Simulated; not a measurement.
# Photoemission of C(111) with OH, part 2 of 2

What would XPS and angle-resolved spectra of C(111) with OH look like?

DFT, PBE, plane-wave PAW, scalar-relativistic; PAW set soft_1.

So far: Starting point; Relaxation; Layer-resolved bands, DOS and potential.

## 3. Layer-resolved bands, DOS and potential (continued)

The broadened DOS, unweighted empty DOS by E, zero at the valence-band maximum; read off at these points:

E (eV), broadened DOS, unweighted empty DOS (states/eV/cell) and a bar:
```
    -0.97        0.0 
    -0.67        0.0 
    -0.47        0.0 
    -0.17        0.0 
     0.03        0.0 
     0.33        0.0 
     0.53        0.0 
     0.83        0.0 
     1.03        0.0 
     1.33        0.0 
     1.53        0.2 
     1.83        0.6 #
     2.03        0.9 ##
     2.33        1.2 ###
     2.53        1.2 ###
     2.83        1.3 ###
     3.03        1.5 ###
     3.33        1.7 ####
     3.53        2.4 #####
     3.83        3.9 #########
     4.03        4.4 ##########
     4.33        5.1 ###########
     4.53        6.1 ##############
     4.83        8.0 ##################
     5.03        9.2 ####################
     5.33       10.8 ########################
     5.53       11.0 #########################
     5.83       10.6 ########################
     6.03       11.2 #########################
     6.33       13.5 ##############################
```

Recipe: projected DOS times atomic cross section and asymmetry factor (linear light, 30° from the polarisation), occupied states only, Fermi edge at 77 K, a Lorentzian width of 0.1 eV growing by 0.05 eV per eV of binding energy, and a resolution of 0.6 eV. Each atom is damped by exp[−depth/(λ cos θ)], θ = 75° from the normal, λ from the universal curve. Curves are cut 10 eV under the photon energy, above any shell that the free atom's threshold puts out of reach, or at the lower edge of the window: 11.2 eV at 21.2 eV, 25.2 eV at 60 eV, 25.2 eV at 250 eV, 25.2 eV at 1486.7 eV and 25.2 eV at 9251.7 eV. Matrix elements of the solid and inelastic losses aren't modelled, nor non-dipole terms, which matter above 3 keV.

How the area divides among the shells (%):

```tsv
shell	21.2 eV	60 eV	250 eV	1486.7 eV	9251.7 eV
O 2s	0.0	13.1	40.6	57.4	58.2
O 2p	47.5	74.1	38.3	6.9	0.9
H 1s	4.1	1.1	0.3	0.1	0.1
C 2s	1.3	3.5	14.9	33.8	40.6
C 2p	47.1	8.2	5.9	1.8	0.3
```

Cross sections used, in Mb an electron:

```tsv
shell	21.2 eV	60 eV	250 eV	1486.7 eV	9251.7 eV
O 2s	-	0.41	0.059	9.4e-4	4.8e-6
O 2p	2.7	0.89	0.023	6.3e-5	5.3e-8
H 1s	1.9	0.092	0.0011	3.0e-6	6.0e-9
C 2s	0.58	0.38	0.028	3.1e-4	1.3e-6
C 2p	2.7	0.33	0.0047	9.8e-6	6.5e-9
```

Regions along c: top from 12.3 to 18.5 Å, middle from 9.2 to 12.3 Å, bottom from 3.0 to 9.2 Å. The top region's edge passes close to a layer, so the weights are only a guide.

States with weight above 0.08 nearest the zero at K of the zone, within the window kept, -7.0 to 5.7 eV (levels that the program groups as degenerate share a row):

```tsv
E (eV)	weight, total	weight, top	weight, middle	weight, bottom
-6.47	1.00	0.39	0.41	0.20
-6.24	1.00	0.21	0.38	0.41
-5.89	1.00	0.12	0.28	0.60
-5.34	1.00	0.62	0.27	0.11
-3.58	1.00	0.85	0.14	0.01
```

States with weight above 0.08 nearest the zero at Γ of the zone, within the window kept, -7.0 to 5.7 eV (levels that the program groups as degenerate share a row):

```tsv
E (eV)	weight, total	weight, top	weight, middle	weight, bottom
-3.26	1.00	0.49	0.45	0.06
-2.97	1.00	0.16	0.51	0.33
-2.83	1.00	0.15	0.55	0.31
-2.57	1.00	0.30	0.34	0.36
-1.73	1.00	0.28	0.21	0.51
-1.39	1.00	0.13	0.34	0.53
-0.80	1.00	0.40	0.42	0.18
0.00	1.00	0.73	0.24	0.03
1.82	1.00	0.01	0.05	0.86
3.43	1.00	0.03	0.04	0.26
```

States with weight above 0.08 nearest the zero at M of the zone, within the window kept, -7.0 to 5.7 eV (levels that the program groups as degenerate share a row):

```tsv
E (eV)	weight, total	weight, top	weight, middle	weight, bottom
-6.76	1.00	0.35	0.36	0.28
-6.45	1.00	0.29	0.44	0.26
-5.94	1.00	0.69	0.20	0.11
-5.48	1.00	0.43	0.19	0.37
-4.45	1.00	0.13	0.44	0.43
-4.13	1.00	0.18	0.45	0.36
-2.33	1.00	0.85	0.14	0.01
4.48	1.00	0.23	0.62	0.14
5.02	1.00	0.12	0.37	0.51
5.57	1.00	0.34	0.23	0.43
```

The largest force component on a free atom is 0.007 eV/Å, so the atoms are at rest for these settings too.

## 4. Z+1 stand-in on atom 9

System of this step: H8C23NO4. The cell holds 36 atoms: 8 H, 4 O, 1 N and 23 C. Its edges and angles: a = 5.044 Å, b = 5.044 Å, c = 21.514 Å, α = 90.0°, β = 90.0°, γ = 60.0°. It derives from C. Regions: ad, 8 atoms (4 O and 4 H); L1, 4 atoms (1 N and 3 C); L2, 4 atoms (4 C); L3, 4 atoms (4 C); mid, 4 atoms (4 C); rest, 12 atoms (8 C and 4 H). Vacuum lies along c.

An atom with a screened core hole acts much like the next element, so total energies with that element on different sites give core-level shifts.

input.yaml

```yaml
crystal:
  lattice:
    - [5.044499777, 0.0, 0.0]
    - [2.5222498885, 4.3686649563, 0.0]
    - [0.0, 0.0, 21.5136689229]
  atoms:
    - { symbol: H, position: [0.1009790047, 0.0956270428, 0.6731291392] }
    - { symbol: H, position: [0.6009790047, 0.0956270428, 0.6731291392] }
    - { symbol: H, position: [0.1009790047, 0.5956270428, 0.6731291392] }
    - { symbol: H, position: [0.6009790047, 0.5956270428, 0.6731291392] }
    - { symbol: O, position: [-0.0085492164, -0.0093482697, 0.6585435991] }
    - { symbol: O, position: [0.4914507836, -0.0093482697, 0.6585435991] }
    - { symbol: O, position: [-0.0085492164, 0.4906517303, 0.6585435991] }
    - { symbol: O, position: [0.4914507836, 0.4906517303, 0.6585435991] }
    - { symbol: "N", position: [-0.0011070006, -0.0012670107, 0.5926318096] }
    - { symbol: C, position: [0.4988929994, -0.0012670107, 0.5926318096] }
    - { symbol: C, position: [-0.0011070006, 0.4987329893, 0.5926318096] }
    - { symbol: C, position: [0.4988929994, 0.4987329893, 0.5926318096] }
    - { symbol: C, position: [0.832705555, 0.3326833764, 0.5686509907] }
    - { symbol: C, position: [0.332705555, 0.3326833764, 0.5686509907] }
    - { symbol: C, position: [0.832705555, 0.8326833764, 0.5686509907] }
    - { symbol: C, position: [0.332705555, 0.8326833764, 0.5686509907] }
    - { symbol: C, position: [0.8332851496, 0.3332819571, 0.4967115663] }
    - { symbol: C, position: [0.3332851496, 0.3332819571, 0.4967115663] }
    - { symbol: C, position: [0.8332851496, 0.8332819571, 0.4967115663] }
    - { symbol: C, position: [0.3332851496, 0.8332819571, 0.4967115663] }
    - { symbol: C, position: [0.1666384209, 0.1666565495, 0.4727417303] }
    - { symbol: C, position: [0.6666384209, 0.1666565495, 0.4727417303] }
    - { symbol: C, position: [0.1666384209, 0.6666565495, 0.4727417303] }
    - { symbol: C, position: [0.6666384209, 0.6666565495, 0.4727417303] }
    - { symbol: C, position: [0.166666667, 0.166666667, 0.400901033] }
    - { symbol: C, position: [0.666666667, 0.166666667, 0.400901033] }
    - { symbol: C, position: [0.166666667, 0.666666667, 0.400901033] }
    - { symbol: C, position: [0.666666667, 0.666666667, 0.400901033] }
    - { symbol: C, position: [0.0, 0.0, 0.376969639] }
    - { symbol: C, position: [0.5, 0.0, 0.376969639] }
    - { symbol: C, position: [0.0, 0.5, 0.376969639] }
    - { symbol: C, position: [0.5, 0.5, 0.376969639] }
    - { symbol: H, position: [0.0, 0.0, 0.325374534] }
    - { symbol: H, position: [0.5, 0.0, 0.325374534] }
    - { symbol: H, position: [0.0, 0.5, 0.325374534] }
    - { symbol: H, position: [0.5, 0.5, 0.325374534] }
kpoints:
  mp_grid: { grid: [6, 6, 1] }
scf:
  occupations: { method: fermi_dirac, width: 0.02 }
  n_extra_bands: 27
hamiltonian:
  xc: pbe
  pseudopotentials: { kind: paw, paw: { folder: soft_1 } }
output:
  forces: true
  write_potential: true
  volumetric_format: []
efield:
  axis: 3
  dipole_correction: true
```

Run with:

```
$ dft run input.yaml --threads 4 --pin off --max-ram 11264MiB --backend cpu --events-out ev --progress --plain --runs-dir out
```

Run time: 96 s. Hardware: 4 threads of Intel Xeon at 2.50GHz (Skylake/Cascade Lake), shared host; peak memory 1.5 GiB; 5.6 min of CPU time.

This run has no spin polarisation although its electron count is odd.

Numbers from this step:

| Quantity | Value |
| --- | --- |
| free energy | -8541.4346 eV |
| energy at zero smearing | -8541.4321 eV |
| smearing term TS | 0.004962 eV |
| Fermi energy | 4.947 eV |
| symmetry operations | 1 |

## 5. Z+1 stand-in on atom 12

System of this step: H8C23NO4. The cell holds 36 atoms: 8 H, 4 O, 23 C and 1 N. Cell: a = 5.044 Å, b = 5.044 Å, c = 21.514 Å, α = 90.0°, β = 90.0°, γ = 60.0°. It derives from C. Regions: ad, 8 atoms (4 O and 4 H); L1, 4 atoms (3 C and 1 N); L2, 4 atoms (4 C); L3, 4 atoms (4 C); mid, 4 atoms (4 C); rest, 12 atoms (8 C and 4 H). Vacuum lies along c.

The same swap on atom 12.

input.yaml: that of step 4 with these lines changed.

```diff
@@ -14,6 +14,6 @@
     - { symbol: O, position: [0.4914507836, 0.4906517303, 0.6585435991] }
-    - { symbol: "N", position: [-0.0011070006, -0.0012670107, 0.5926318096] }
+    - { symbol: C, position: [-0.0011070006, -0.0012670107, 0.5926318096] }
     - { symbol: C, position: [0.4988929994, -0.0012670107, 0.5926318096] }
     - { symbol: C, position: [-0.0011070006, 0.4987329893, 0.5926318096] }
-    - { symbol: C, position: [0.4988929994, 0.4987329893, 0.5926318096] }
+    - { symbol: "N", position: [0.4988929994, 0.4987329893, 0.5926318096] }
     - { symbol: C, position: [0.832705555, 0.3326833764, 0.5686509907] }
```

It took 95 s on 4 threads; peak memory 1.5 GiB; 5.6 min of CPU time.

## 6. Z+1 stand-in on atom 13

System of this step: H8C23NO4. The cell holds 36 atoms: 8 H, 4 O, 23 C and 1 N. Cell: a = 5.044 Å, b = 5.044 Å, c = 21.514 Å, α = 90.0°, β = 90.0°, γ = 60.0°. It derives from C. Regions: ad, 8 atoms (4 O and 4 H); L1, 4 atoms (4 C); L2, 4 atoms (1 N and 3 C); L3, 4 atoms (4 C); mid, 4 atoms (4 C); rest, 12 atoms (8 C and 4 H). Vacuum lies along c.

The same swap on atom 13.

input.yaml: that of step 5 with these lines changed.

```diff
@@ -17,4 +17,4 @@
     - { symbol: C, position: [-0.0011070006, 0.4987329893, 0.5926318096] }
-    - { symbol: "N", position: [0.4988929994, 0.4987329893, 0.5926318096] }
-    - { symbol: C, position: [0.832705555, 0.3326833764, 0.5686509907] }
+    - { symbol: C, position: [0.4988929994, 0.4987329893, 0.5926318096] }
+    - { symbol: "N", position: [0.832705555, 0.3326833764, 0.5686509907] }
     - { symbol: C, position: [0.332705555, 0.3326833764, 0.5686509907] }
```

It took 86 s on 4 threads; peak memory 1.5 GiB.

This step gave:

| Property | Result |
| --- | --- |
| free energy | -8542.7014 eV |
| energy at zero smearing | -8542.6995 eV |
| smearing term TS | 0.003778 eV |
| Fermi energy | 5.033 eV |

## 7. Z+1 stand-in on atom 21

System of this step: H8C23NO4. The cell holds 36 atoms: 8 H, 4 O, 23 C and 1 N. Its edges and angles: a = 5.044 Å, b = 5.044 Å, c = 21.514 Å, α = 90.0°, β = 90.0°, γ = 60.0°. It derives from C. Regions: ad, 8 atoms (4 O and 4 H); L1, 4 atoms (4 C); L2, 4 atoms (4 C); L3, 4 atoms (4 C); mid, 4 atoms (1 N and 3 C); rest, 12 atoms (8 C and 4 H). Vacuum lies along c.

The same swap on atom 21.

input.yaml: that of step 6 with these lines changed.

```diff
@@ -18,3 +18,3 @@
     - { symbol: C, position: [0.4988929994, 0.4987329893, 0.5926318096] }
-    - { symbol: "N", position: [0.832705555, 0.3326833764, 0.5686509907] }
+    - { symbol: C, position: [0.832705555, 0.3326833764, 0.5686509907] }
     - { symbol: C, position: [0.332705555, 0.3326833764, 0.5686509907] }
@@ -26,3 +26,3 @@
     - { symbol: C, position: [0.3332851496, 0.8332819571, 0.4967115663] }
-    - { symbol: C, position: [0.1666384209, 0.1666565495, 0.4727417303] }
+    - { symbol: "N", position: [0.1666384209, 0.1666565495, 0.4727417303] }
     - { symbol: C, position: [0.6666384209, 0.1666565495, 0.4727417303] }
```

Wall time 83 s (4 threads); peak memory 1.5 GiB.

This step gave:

```
free energy             : -8542.6620 eV
energy at zero smearing : -8542.6597 eV
smearing term TS        : 0.004493 eV
Fermi energy            : 4.958 eV
```

## 8. Shifts from the Z+1 runs

An atom with a screened core hole acts like the next element, so the difference of two such total energies is the shift between the two sites; positive is more bound. Shifts count from the last listed atom of each element.

```tsv
atom	region	replaced by	shell meant	free energy (eV)	shift (eV)
C9	layer 1	N	1s	-8541.435	+1.23
C12	layer 1	N	1s	-8541.435	+1.23
C13	layer 2	N	1s	-8542.701	-0.04
C21	middle	N	1s	-8542.662	+0.00
```

The stand-in's nearest image is 5.0 Å away. The method gives no absolute levels and the same shift for every shell of an atom. Sites with equal energies can be equivalent by symmetry.

## 9. What came out

- ionisation potential: 4.35 eV (upper face; lower face 2.63 eV)
- electron affinity (Kohn–Sham): 2.53 eV (slab's lowest empty level against the upper vacuum)
- C core shifts among the listed atoms, from the last listed one: -0.04 to +1.23 eV

In words: The valence top of C(111) with OH lies 4.35 eV (upper face; lower face 2.63 eV) below the vacuum and the lowest empty level 2.53 eV below the vacuum of the upper face. That empty level sits on the lower face (86 % of its weight), so it is a surface level and no edge of the bulk's conduction band; it lies 0.81 eV below the vacuum of that face. These regions are too coarse for a count of the upper face's surface states. The upper face's value lies 1.72 eV above that of the hydrogen-covered lower face; the difference is the dipole step of the groups. Core shifts by the Z+1 route: C -0.04 to +1.23 eV. Among the sites run, the most bound C 1s level is that of C9 (layer 1), tied with C12, bonded to 3 C and 1 O; the least bound, 1.27 eV shallower, that of C13 (layer 2), bonded to 4 C. That is the order that electronegative neighbours give as a rule, though screening of the hole enters too. With the next element in place the extra electron enters the lowest empty band of the cell, and its attraction to the stand-in enters the order. At 21.2 eV the valence spectrum has its highest listed peaks within 10.8 eV at 3.0 eV (O 2p), 5.4 eV (mixed, C 2p leading) and 9.1 eV (mixed, C 2p leading). At 1486.7 eV the valence spectrum has its highest listed peaks within 24.8 eV at 5.4 eV (O 2s), 11.9 eV (C 2s), 15.6 eV (C 2s), 16.4 eV (C 2s) and 21.3 eV (O 2s). The shell named is the one with most of the intensity, cross sections included, not always the one with most states there. The slab's own atoms span 4.6 Å, so bulk bands appear as a few quantum-well levels, and states of the two faces can mix. The program warns of density or levels in the vacuum in some of these runs, so vacuum levels and energy differences can be a little off. The affinity uses the Kohn–Sham gap, which is too small, so the true affinity is lower and the true ionisation potential usually higher.

[Logs are printed without paths, hosts, clocks, repeated set-up lines and the standing remarks that a program may print on its own settings, such as how far it seeks lower states.]

[Hosts, paths, dates, database ids (printed as entryN), source tags and the programs' standing remarks are cut or masked in the printed files.]

[Maps of the electrostatic potential energy from the program leave out the sawtooth potential of an applied field or a dipole correction, so their vacuum need not be flat; work functions include it.]
